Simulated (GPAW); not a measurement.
**1T-ZrS2 monolayer: simulated STM images**

Wanted: filled- and empty-state images of 1T-ZrS2 monolayer, with its work function.

Main program and level: GPAW 26.7.0; GPAW, PAW setups; layer in a repeated cell with vacuum, relaxation of atoms and in-plane cell, in the first sound run; inputs show where later runs differ.

This is a report of a sequence of runs, with most program output left out.

## 1. Set-up

The cell holds 3 atoms: 2 S and 1 Zr. Its edges and angles: a = 3.680 Å, b = 3.680 Å, c = 21.151 Å, α = 90.0°, β = 90.0°, γ = 120.0°. Vacuum lies along c.

## 2. Relaxation

Forces are removed first; all later runs use this geometry.

run.py

```python
import json
import numpy as np
from ase import Atoms
from ase.filters import FrechetCellFilter
from ase.optimize import BFGS
from gpaw import GPAW, PW

slab = Atoms(
    ['S', 'Zr', 'S'],
    positions=[
        [1.84000, 1.06232, 9.00000],
        [0.00000, 0.00000, 10.57540],
        [-0.00000, 2.12465, 12.15080]],
    cell=[[3.68, 0.0, 0.0], [-1.84, 3.18697, 0.0], [0.0, 0.0, 21.1508]],
    pbc=[True, True, True])

slab.calc = GPAW(mode=PW(600), xc='PBE', kpts={'size': (9, 9, 1), 'gamma': True},
                 occupations={'name': 'fermi-dirac', 'width': 0.05}, nbands='160%',
                 convergence={'density': 1e-05}, maxiter=200,
                 symmetry={'tolerance': 1e-3}, txt='slab.txt')
result = {}
# The in-plane cell is free; stress needs a cell that repeats along all three vectors
path = []
opt = BFGS(FrechetCellFilter(slab, mask=[1, 1, 0, 0, 0, 1]), maxstep=0.2)
opt.attach(lambda: path.append((slab.get_potential_energy(), slab.positions.tolist(), slab.get_forces().tolist())))
result['relaxed'] = bool(opt.run(fmax=0.02, steps=45))
result['path'] = path
result['cell'] = slab.cell.tolist()
print('in-plane lattice', slab.cell.cellpar().round(4)[[0, 1, 5]])
energy = slab.get_potential_energy()
fermi = slab.calc.get_fermi_level()
v = slab.calc.get_electrostatic_potential().mean((0, 1)) - fermi
n = slab.calc.get_pseudo_density().mean((0, 1))
L = slab.cell[2, 2]
z = np.arange(len(v)) * L / len(v)
low, high = slab.positions[:, 2].min(), slab.positions[:, 2].max()
below, above = np.interp([low - 6.8, high + 6.8], z, v)
slopes = [np.interp(x, z, np.gradient(v, z)) for x in (low - 6.8, high + 6.8)]
eps = np.array([[slab.calc.get_eigenvalues(k, s) for k in range(len(slab.calc.get_ibz_k_points()))]
                for s in range(slab.calc.get_number_of_spins())]) - fermi
top, bottom = eps[eps < 0].max(), eps[eps > 0].min()
dipole = slab.get_dipole_moment()[2]
print(f'energy {energy:.4f} eV, Fermi level {fermi:.4f} eV, dipole {dipole:.5f} e A')
print(f'potential 6.8 A off the faces, from the Fermi level: lower {below:.4f} eV, upper {above:.4f} eV')
print(f'slope of the potential there: lower {slopes[0]:.5f}, upper {slopes[1]:.5f} eV/A')
print(f'nearest levels on the mesh: {top:.4f} and {bottom:.4f} eV')
print('magnetic moment', round(slab.get_magnetic_moment(), 3))
result.update(energy=energy, fermi=fermi, dipole=dipole, below=below, above=above, slopes=slopes, edges=[top, bottom],
              z=z.tolist(), v=v.tolist(), n=n.tolist(), positions=slab.positions.tolist(),
              forces=slab.get_forces(apply_constraint=False).tolist(), moments=slab.get_magnetic_moments().tolist())
json.dump(result, open('result.json', 'w'))
```

Started as:

```console
> OMP_NUM_THREADS=1 OPENBLAS_NUM_THREADS=1 python run.py
```

Elapsed: 3.7 min, on 1 thread of Arm Neoverse V2, shared host; peak memory 0.34 GiB.

This step gave:

```yaml
dipole_along_the_normal: 6.81e-6 e·Å
levels_nearest_the_fermi_level_on_the_mesh: -0.5797, 0.6368 eV from the Fermi level
```

Electrostatic potential energy of an electron (without an applied field's), less the Fermi level, planar mean against z:

```csv
z (Å),"electrostatic potential energy of an electron (without an applied field's), less the Fermi level, planar mean (eV)"
0.0,5.89
0.5,5.89
1.0,5.89
1.5,5.89
2.0,5.89
2.5,5.89
3.0,5.89
3.5,5.89
4.0,5.89
4.5,5.89
5.0,5.89
5.5,5.89
6.0,5.88
6.5,5.88
7.0,5.84
7.5,5.66
8.0,4.77
8.5,0.585
9.0,-11.5
9.5,-8.05
10.0,-7.98
10.5,-16.7
11.0,-10.7
11.5,-6.30
12.0,-13.2
12.5,-2.25
13.0,4.07
13.5,5.52
14.0,5.81
14.5,5.87
15.0,5.88
15.5,5.89
16.0,5.89
16.5,5.89
17.0,5.89
17.5,5.89
18.0,5.89
18.5,5.89
19.0,5.89
19.5,5.89
20.0,5.89
20.5,5.89
21.0,5.89
```

Pseudo valence density, planar mean against z:

z (Å), pseudo valence density, planar mean (e/Å³) and a bar:
```
        5      0.000 
        6      0.000 
        7      0.003 
        8      0.064 ###
        9      0.320 #################
       10      0.458 ########################
       11      0.568 ##############################
       12      0.325 #################
       13      0.098 #####
       14      0.004 
       15      0.000 
       16      0.000
```

The relaxation lowered the energy of the cell by 0.171 eV (energies extrapolated to zero smearing; the optimiser's log prints free energies). The largest force left on a free atom is 0.0096 eV/Å.

## 3. The slab's potential

The work function is the vacuum plateau of the electrostatic potential less the Fermi level; a dipole layer lets the two faces have plateaus of their own.

This step: GPAW, PAW setups; slab in vacuum (GPAW 26.7.0).

The cell differs from the one that the last finished run ended in (c 21.151 → 20.896 Å).

run.py

```python
import json
import numpy as np
from ase import Atoms
from ase.dft.stm import STM
from gpaw import GPAW, PW

slab = Atoms(
    ['S', 'Zr', 'S'],
    positions=[
        [1.84068, 1.06271, 9.00000],
        [0.00000, -0.00000, 10.44814],
        [-0.00000, 2.12544, 11.89627]],
    cell=[[3.68136, -0.0, 0.0], [-1.84068, 3.18815, 0.0], [0.0, 0.0, 20.8963]],
    pbc=[True, True, False])

slab.calc = GPAW(mode=PW(400), xc='PBE', kpts={'size': (9, 9, 1), 'gamma': True},
                 occupations={'name': 'fermi-dirac', 'width': 0.05}, nbands='160%',
                 convergence={'density': 1e-05}, maxiter=200,
                 poissonsolver={'dipolelayer': 'xy'},
                 symmetry={'tolerance': 1e-3}, txt='slab.txt')
result = {}
energy = slab.get_potential_energy()
fermi = slab.calc.get_fermi_level()
v = slab.calc.get_electrostatic_potential().mean((0, 1)) - fermi
n = slab.calc.get_pseudo_density().mean((0, 1))
L = slab.cell[2, 2]
z = np.arange(len(v)) * L / len(v)
low, high = slab.positions[:, 2].min(), slab.positions[:, 2].max()
below, above = np.interp([low - 6.8, high + 6.8], z, v)
slopes = [np.interp(x, z, np.gradient(v, z)) for x in (low - 6.8, high + 6.8)]
eps = np.array([[slab.calc.get_eigenvalues(k, s) for k in range(len(slab.calc.get_ibz_k_points()))]
                for s in range(slab.calc.get_number_of_spins())]) - fermi
top, bottom = eps[eps < 0].max(), eps[eps > 0].min()
dipole = slab.get_dipole_moment()[2]
print(f'energy {energy:.4f} eV, Fermi level {fermi:.4f} eV, dipole {dipole:.5f} e A')
print(f'potential 6.8 A off the faces, from the Fermi level: lower {below:.4f} eV, upper {above:.4f} eV')
print(f'slope of the potential there: lower {slopes[0]:.5f}, upper {slopes[1]:.5f} eV/A')
print(f'nearest levels on the mesh: {top:.4f} and {bottom:.4f} eV')
print('magnetic moment', round(slab.get_magnetic_moment(), 3))
result.update(energy=energy, fermi=fermi, dipole=dipole, below=below, above=above, slopes=slopes, edges=[top, bottom],
              z=z.tolist(), v=v.tolist(), n=n.tolist(), positions=slab.positions.tolist(),
              forces=slab.get_forces(apply_constraint=False).tolist(), moments=slab.get_magnetic_moments().tolist())

# Images need the states of the whole zone, up to time reversal
slab.calc = slab.calc.fixed_density(symmetry={'point_group': False}, txt='states.txt', nbands='250%',
                                    convergence={'bands': 'CBM+1.3'})
stm = STM(slab)
result['stm'] = []
for bias in [-1.0, 1.0]:
    height = high + 3.0
    current = stm.get_averaged_current(bias, height)
    x, y, h = stm.scan(bias, current)
    i, f = divmod(height / L * stm.ldos.shape[2], 1)
    I = abs((1 - f) * stm.ldos[:, :, int(i)] + f * stm.ldos[:, :, int(i) + 1])
    print(f'bias {bias} V: mean current at 3.0 A {current:.4e}, corrugation {np.ptp(h):.4f} A')
    result['stm'].append(dict(bias=bias, current=current, h=(h - high).tolist(), I=I.tolist()))
json.dump(result, open('result.json', 'w'))
```

Run time: 77 s. Hardware: 1 thread; peak memory 0.35 GiB.

Numbers from this step:

```
dipole along the normal                    : -2.59e-4 e·Å
levels nearest the Fermi level on the mesh : -0.5794, 0.6365 eV from the Fermi level
upper work function                        : 5.890 eV
lower work function                        : 5.886 eV
corrugation -1                             : 0.4589 Å
corrugation 1                              : 0.7261 Å
upper ionisation energy                    : 6.470 eV
```

The electrostatic potential energy of an electron (without an applied field's), less the Fermi level, planar mean by z:

```csv
z (Å),"electrostatic potential energy of an electron (without an applied field's), less the Fermi level, planar mean (eV)"
0.0,5.89
0.5,5.89
1.0,5.89
1.5,5.89
2.0,5.89
2.5,5.89
3.0,5.89
3.5,5.89
4.0,5.89
4.5,5.89
5.0,5.89
5.5,5.89
6.0,5.88
6.5,5.87
7.0,5.82
7.5,5.54
8.0,4.22
8.5,-1.76
9.0,-13.0
9.5,-6.45
10.0,-10.3
10.5,-16.7
11.0,-8.35
11.5,-7.68
12.0,-11.9
12.5,0.207
13.0,4.69
13.5,5.64
14.0,5.84
14.5,5.88
15.0,5.89
15.5,5.89
16.0,5.89
16.5,5.89
17.0,5.89
17.5,5.89
18.0,5.89
18.5,5.89
19.0,5.89
19.5,5.89
20.0,5.89
20.5,5.89
```

The pseudo valence density, planar mean by z:

z (Å), pseudo valence density, planar mean (e/Å³) and a bar:
```
      5.5      0.000 
      6.0      0.000 
      6.5      0.001 
      7.0      0.004 
      7.5      0.020 #
      8.0      0.094 ###
      8.5      0.278 #########
      9.0      0.325 ###########
      9.5      0.400 #############
     10.0      0.542 ##################
     10.5      0.898 ##############################
     11.0      0.479 ################
     11.5      0.402 #############
     12.0      0.319 ###########
     12.5      0.235 ########
     13.0      0.067 ##
     13.5      0.014 
     14.0      0.003 
     14.5      0.001 
     15.0      0.000 
     15.5      0.000
```

Tip height over the top atom over a1 and a2. Sample bias -1 V, constant current at the mean current 3.0 Å over the top atom.

Values in Å, 12 rows by 16 columns, each cell a mean:
```
2.79 2.83 2.90 2.97 3.02 3.06 3.10 3.11 3.11 3.09 3.05 3.00 2.95 2.88 2.82 2.78
2.85 2.92 2.99 3.05 3.10 3.14 3.16 3.16 3.15 3.12 3.08 3.01 2.95 2.88 2.82 2.81
2.94 3.00 3.07 3.13 3.17 3.19 3.20 3.20 3.17 3.13 3.07 3.00 2.94 2.87 2.84 2.86
2.99 3.06 3.12 3.17 3.20 3.21 3.21 3.20 3.16 3.11 3.04 2.97 2.91 2.86 2.86 2.91
3.03 3.10 3.15 3.19 3.20 3.20 3.19 3.17 3.12 3.05 2.99 2.92 2.86 2.85 2.89 2.96
3.04 3.11 3.15 3.18 3.18 3.18 3.16 3.12 3.05 2.99 2.92 2.86 2.82 2.85 2.91 2.98
3.03 3.08 3.11 3.13 3.13 3.11 3.07 3.02 2.96 2.90 2.83 2.80 2.80 2.85 2.92 2.98
3.00 3.03 3.05 3.06 3.05 3.02 2.99 2.94 2.88 2.82 2.78 2.78 2.80 2.85 2.91 2.96
2.95 2.96 2.97 2.96 2.95 2.92 2.89 2.85 2.82 2.80 2.79 2.80 2.81 2.84 2.88 2.92
2.88 2.88 2.88 2.88 2.87 2.86 2.85 2.85 2.85 2.85 2.85 2.84 2.84 2.85 2.86 2.87
2.79 2.79 2.80 2.82 2.85 2.88 2.91 2.93 2.95 2.95 2.94 2.92 2.89 2.86 2.83 2.81
2.76 2.78 2.81 2.87 2.92 2.96 2.99 3.01 3.02 3.01 3.00 2.97 2.93 2.87 2.82 2.78
```
Columns: a1 from 0 to 0.944; rows upwards: a2 from 0 to 0.944.

Local density of states summed over the bias window over a1 and a2. Sample bias -1 V, constant height 3.0 Å over the top atom.

Values in units of 1e-5 arbitrary, 12 rows by 16 columns, each cell a mean:
```
0.7 0.8 0.9 1.0 1.2 1.3 1.5 1.5 1.5 1.4 1.3 1.1 1.0 0.8 0.7 0.7
0.8 0.9 1.1 1.3 1.5 1.7 1.8 1.8 1.7 1.6 1.4 1.2 1.0 0.8 0.7 0.7
0.9 1.1 1.4 1.6 1.8 2.0 2.0 2.0 1.8 1.6 1.4 1.1 0.9 0.8 0.8 0.8
1.1 1.3 1.6 1.8 2.0 2.1 2.1 2.0 1.8 1.5 1.3 1.0 0.9 0.8 0.8 0.9
1.2 1.5 1.7 1.9 2.0 2.1 2.0 1.8 1.5 1.3 1.1 0.9 0.8 0.8 0.8 1.0
1.3 1.5 1.7 1.8 1.9 1.9 1.7 1.5 1.3 1.1 0.9 0.8 0.7 0.8 0.9 1.0
1.2 1.4 1.5 1.6 1.6 1.5 1.4 1.2 1.0 0.9 0.8 0.7 0.7 0.8 0.9 1.0
1.1 1.2 1.3 1.3 1.3 1.2 1.1 1.0 0.8 0.7 0.7 0.7 0.7 0.8 0.9 1.0
1.0 1.0 1.0 1.0 1.0 0.9 0.8 0.8 0.7 0.7 0.7 0.7 0.7 0.8 0.8 0.9
0.8 0.8 0.8 0.8 0.8 0.8 0.8 0.8 0.8 0.8 0.8 0.8 0.8 0.8 0.8 0.8
0.7 0.7 0.7 0.7 0.8 0.8 0.9 0.9 1.0 1.0 0.9 0.9 0.8 0.8 0.7 0.7
0.7 0.7 0.7 0.8 0.9 1.0 1.1 1.2 1.2 1.2 1.1 1.0 0.9 0.8 0.7 0.7
```
Columns: a1 from 0 to 0.944; rows upwards: a2 from 0 to 0.944.

Tip height over the top atom over a1 and a2. Sample bias 1 V, constant current at the mean current 3.0 Å over the top atom.

Ten even steps from '0' (2.54 Å) to '9' (3.27 Å):
```
002356778877653200
023567888887653200
235678999987653211
356789999987653212
567899999987653223
678999999987643334
678999999876543345
788999998876543456
788999988765444456
778888877654434456
677777766544334456
666666655443334455
555555444433334444
333333333444443333
222222334444443322
000112345555543211
000123456666543210
000235667776653200
```
Columns: a1 from 0 to 0.944; rows upwards: a2 from 0 to 0.944.

Local density of states summed over the bias window over a1 and a2. Sample bias 1 V, constant height 3.0 Å over the top atom.

Ten even steps from '_' (0.15 × 1e-5 arbitrary) to '@' (1.34 × 1e-5 arbitrary):
```
______..::--==++++++++==--::..______
____..::--==++******++==--::..______
__..::--++**########**++--::..______
..::--++**##%%%%%%##**++--::....__..
::--==**##%%@@@@%%##**==--::........
--==++##%%@@@@@@%%##++==--::......::
--++**##%%@@@@%%##**++--::::....::::
==++**##%%%%%%##**++==--::......::--
==++**########**++==--::::....::::--
==++++******++++==--::::::..::::::--
--====++++====----::::::....::::::--
--------------::::::::......::::::::
::::::::::::::::................::::
....................::::::..........
________..........::::::::..........
__________....::::::::::::::....____
________....::::--------::::....____
________..::----======----::..______
```
Columns: a1 from 0 to 0.944; rows upwards: a2 from 0 to 0.944.

The layer is gapped, so the Fermi level lies somewhere inside the gap, set by smearing and numerics, and these work functions are no property of the material; the band edges below the vacuum level are. The potential is flat to 6.6e-6 eV/Å where it is read, so the vacuum is wide enough.

## 4. A changed run

One more run, with changed settings.

run.py, as its differences from that of step 3:

```diff
@@ -3,3 +3,2 @@
 from ase import Atoms
-from ase.dft.stm import STM
 from gpaw import GPAW, PW
@@ -17,3 +16,3 @@
                  occupations={'name': 'fermi-dirac', 'width': 0.05}, nbands='160%',
-                 convergence={'density': 1e-05}, maxiter=200,
+                 convergence={'density': 1e-05}, maxiter=3,
                  poissonsolver={'dipolelayer': 'xy'},
@@ -42,16 +41,2 @@
               forces=slab.get_forces(apply_constraint=False).tolist(), moments=slab.get_magnetic_moments().tolist())
-
-# Images need the states of the whole zone, up to time reversal
-slab.calc = slab.calc.fixed_density(symmetry={'point_group': False}, txt='states.txt', nbands='250%',
-                                    convergence={'bands': 'CBM+1.3'})
-stm = STM(slab)
-result['stm'] = []
-for bias in [-1.0, 1.0]:
-    height = high + 3.0
-    current = stm.get_averaged_current(bias, height)
-    x, y, h = stm.scan(bias, current)
-    i, f = divmod(height / L * stm.ldos.shape[2], 1)
-    I = abs((1 - f) * stm.ldos[:, :, int(i)] + f * stm.ldos[:, :, int(i) + 1])
-    print(f'bias {bias} V: mean current at 3.0 A {current:.4e}, corrugation {np.ptp(h):.4f} A')
-    result['stm'].append(dict(bias=bias, current=current, h=(h - high).tolist(), I=I.tolist()))
 json.dump(result, open('result.json', 'w'))
```

Wall time 6.1 s (1 thread); peak memory 0.19 GiB.

The run stopped without converging, so none of its numbers is a property of the system.

The fault put into the input: too few SCF iterations (maxiter = 3).

## 5. Results

| Quantity | Value |
| --- | --- |
| work function, both faces (Fermi level placed in the gap by the smearing) | 5.89 eV |
| ionisation energy from the upper face (highest filled level on the mesh) | 6.47 eV |
| electron affinity from the upper face (lowest empty Kohn-Sham level on the mesh) | 5.25 eV |
| dipole along the normal | -2.6e-4 e Å |
| corrugation at -1 V | 0.459 Å |
| corrugation at 1 V | 0.726 Å |

In words: The corrugation at constant current is largest at 1 V, where the tip height varies by 0.73 Å over the cell. Negative sample bias images filled states, positive bias empty ones. The levels nearest the Fermi level on the mesh lie 1.22 eV apart, so the slab is gapped there: the smearing puts the Fermi level inside the gap, and from either face the ionisation energy is the work function plus 0.58 eV. Both are Kohn-Sham levels on the mesh, and semilocal gaps are too small, so the affinity tends to come out too large and the ionisation energy too small. The images are of Tersoff-Hamann type: an s-wave tip, no tip-sample forces, heights closer than in a microscope. Biases count from a Fermi level whose place in the gap is arbitrary, so only their reach past the band edges has a meaning. The small printed dipole stands for a step of 4.0 meV from the lower to the upper face, and the probes find 4.1 meV; values this small are near the numerical noise of both. The layer's cell and atoms come from the relaxation; spin-orbit coupling and temperature are left out.

[Logs are printed without paths, hosts, clocks, repeated set-up lines and the standing remarks that a program may print on its own settings, such as how far it seeks lower states.]

[Hosts, paths, dates, database ids (printed as entryN), source tags and the programs' standing remarks are cut or masked in the printed files.]
